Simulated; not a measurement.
# Direct Zener tunnelling in zinc-blende ZnSe along [001]: Kane's exponent and the transmission in a uniform field

A tunnel diode or tunnel transistor carries current when electrons pass from the valence band to the conduction band through the gap. For a given material, the designer needs to know how strong the field must be. We derive the exponent that decides this, for zero momentum parallel to the junction, and evaluate it for zinc-blende ZnSe, whose gap is direct and lies at the zone centre.

## From the tilted bands to an exponent

In a uniform field $F$ both band edges tilt with slope $eF$. An electron of fixed total energy leaves the valence edge at $z=0$. At depth $z$ its energy above the local valence edge is $E=eFz$, and it reaches the conduction edge at

$$w=\frac{E_g}{eF}.$$

In between, its wave function decays at a local rate $\kappa$. The WKB approximation, with the prefactor set to one, gives

$$T=\exp\left(-2\int_0^w\kappa\,dz\right)=\exp\left(-\frac{2}{eF}\int_0^{E_g}\kappa\,dE\right),$$

where $dz=dE/eF$ has been used. The material enters only through the area under $\kappa(E)$.

For $\kappa(E)$ we keep two bands, with edges at $0$ and $E_g$, coupled by a term $Pk$. Remote bands and the free-electron kinetic term are dropped. The eigenvalue condition is

$$E(E-E_g)=P^2k^2.$$

Close to either edge this is a parabola of mass $m$, with $\hbar^2/2m=P^2/E_g$. In the gap $k=i\kappa$, so that

$$\frac{\hbar^2\kappa^2}{2m}=\frac{E(E_g-E)}{E_g}.$$

The model gives both edges the same mass. Where they differ slightly, we take $m=2m_r$, with $1/m_r=1/m_c+1/m_v$.

The curve $\sqrt{E(E_g-E)}$ is a half circle of radius $E_g/2$, with area $\pi E_g^2/8$. Hence

$$I=\int_0^{E_g}\kappa\,dE=\sqrt{\frac{4m_r}{\hbar^2E_g}}\;\frac{\pi E_g^2}{8}=\frac{\pi}{8}\sqrt{\frac{2m_r/m_0}{\hbar^2/2m_0}}\;E_g^{3/2},$$

and the transmission takes Kane's form

$$T=e^{-B/F},\qquad B=\frac{2I}{e}=\frac{\pi\sqrt{m_r}\,E_g^{3/2}}{2\hbar e}.$$

The masses come from propagating states outside the gap. At an energy $\delta$ beyond either edge, the same dispersion reads

$$\delta\left(1+\frac{\delta}{E_g}\right)=\frac{\hbar^2k^2}{2m}.$$

## The numbers for ZnSe

| quantity | symbol | value | unit | origin |
| --- | --- | --- | --- | --- |
| gap between the two band edges, from the levels of the ground-state run; both lie at this parallel wavevector | $E_g$ | 1.137 | eV | computed [1] |
| energy above the conduction edge of a propagating state of the lightest conduction band | $\delta_c$ | 0.1827 | eV | computed [1] |
| its wavevector along the normal, counted from the extremum at the zone centre | $k_c$ | 0.07003 | 1/Å | computed [1] |
| energy below the valence edge of a propagating state of the lightest valence band | $\delta_v$ | 0.1200 | eV | computed [1] |
| its wavevector along the normal, counted from the extremum at the zone centre | $k_v$ | 0.05682 | 1/Å | computed [1] |
| field in the junction | $F$ | 2.4 | MV/cm | chosen condition |

[1] Computed: unnamed code, plane-wave DFT, PBE, built-in PAW.

Constants: $\hbar^2/2m_0$ = 3.81 eV Å².

The edge masses, in units of $m_0$, are

$$\frac{m_c}{m_0}=\frac{3.81\times0.07003^2}{0.1827\,(1+0.1827/1.137)}=0.08811,$$

$$\frac{m_v}{m_0}=\frac{3.81\times0.05682^2}{0.1200\,(1+0.1200/1.137)}=0.09272.$$

They are nearly equal, as the symmetric model requires. The reduced mass is

$$\frac{m_r}{m_0}=\frac{0.08811\times0.09272}{0.08811+0.09272}=0.04518.$$

The area under the loop follows:

$$I=\frac{\pi}{8}\sqrt{\frac{2\times0.04518}{3.81}}\times1.137^{3/2}=0.07332\ \text{eV/Å}.$$

Dividing by $e$ turns eV/Å into V/Å, and 1 V/Å is 100 MV/cm:

$$B=2\times0.07332\times100=14.66\ \text{MV/cm}.$$

At the chosen field the electron has to cross

$$w=\frac{1.137}{2.4}\times100=47.4\ \text{Å},$$

about eight edges of the cubic cell (5.74 Å each), and it succeeds with probability

$$T=\exp\left(-\frac{14.66}{2.4}\right)=0.00222.$$

## The computed loop

The decay constant can also be calculated directly from the complex band structure, without the two-band formula.

The computed evanescent branch across the gap (computed: unnamed code, plane-wave DFT, PBE, built-in PAW):

| E above the valence edge (eV) | κ (1/Å) |
| --- | --- |
| 0.1200 | 0.05105 |
| 0.2400 | 0.06751 |
| 0.3600 | 0.07670 |
| 0.4800 | 0.08121 |
| 0.6000 | 0.08187 |
| 0.7200 | 0.07884 |
| 0.8400 | 0.07171 |
| 0.9600 | 0.05908 |
| 1.080 | 0.03554 |

We join neighbouring points by straight lines and add the trapezoids. From each edge to the nearest point $\kappa$ rises as a square root, which contributes two thirds of $\kappa$ times the distance: 0.12 eV on the valence side and 0.057 eV on the conduction side. The total is $I_{\text{ref}}=0.07266$ eV/Å.

| quantity | this estimate | held against | unit | estimate less reference |
| --- | --- | --- | --- | --- |
| Kane's field B; reference: twice the area under the computed loop | 14.66 | 14.53 (a) | MV/cm | +0.13 (+0.9 %) |
| transmission at the chosen field; reference: WKB over the computed loop | 0.00222 | 0.00235 (a) | – | −1.3×10⁻⁴ (−5.5 %) |

(a) Full calculation, as in [1].

The small excess of the estimate comes from the reference's integration rule. The loop is concave, so each straight chord runs below it. An interval of width $h$ loses an area $h^3|\kappa''|/12$; summed over the intervals, the loss is $h^2/12$ times the total fall in slope. Differentiating the two-band law gives

$$\frac{d\kappa}{dE}=\kappa\,\frac{E_g-2E}{2E(E_g-E)},$$

which is roughly $+0.2$ at the first tabulated point and $-0.3$ at the last, in 1/(Å eV). With $h=0.12$ eV the loss is about 0.0006 eV/Å, practically the whole difference between the two areas. The two therefore agree within the accuracy of the reference. The larger percentage in $T$ is the same difference multiplied by $B/F$, about six.

This agreement supports the shape of the two-band loop, given the gap and the edge masses. It is somewhat favoured by the choice of crystals, since only those whose real and evanescent branches join smoothly were kept. The edges and the propagating states also come from separate runs, whose valence edges agree to about 1 meV. A shift of that size moves the two masses in opposite directions and changes $B$ by only about a tenth of a per cent.

## What this means for a real junction

Within the PBE band structure, about two electrons in a thousand attempts cross the gap at this field. For real ZnSe that is far too many. The estimate and the reference share the PBE gap, and for II–VI semiconductors of this kind such a functional commonly gives only about half the true gap, or less.

The two-band relation $\hbar^2/2m=P^2/E_g$ shows the consequence. At fixed coupling $P$ the mass grows in proportion to the gap, so $B$ grows as $E_g^2$. Doubling the gap makes the exponent four times as large and lowers $T$ by about eight powers of ten. Direct tunnelling in ZnSe would then be negligible at this field, and paths through traps could easily exceed it. To bring the transmission back to two in a thousand, the field would have to be four times as strong, roughly 10 MV/cm. Spin–orbit coupling, left out here, splits the valence edge and alters the light-hole branch, but this is a smaller correction than that of the gap.

A device current also needs a prefactor and a sum over parallel momenta. A parallel momentum other than zero widens the effective gap and lowers the transmission. In a real junction the field varies along the path, so the integral over $z$ must follow the actual potential.

## A neighbouring quantity

The same dispersion gives the decay constant at mid-gap. It governs how fast the tunnelling current through a thin ZnSe layer between two metals falls with thickness, when their Fermi level lies near the middle of the gap. Measuring that fall would test the height of the loop at one energy, whereas Zener tunnelling tests its whole area.

Run time: 6.2 s on 8 threads of Arm Neoverse V2, shared host (SCF and transmission, PBE, ZnSe, 4 atoms, k-mesh 6×6×6, cutoff 420 eV).
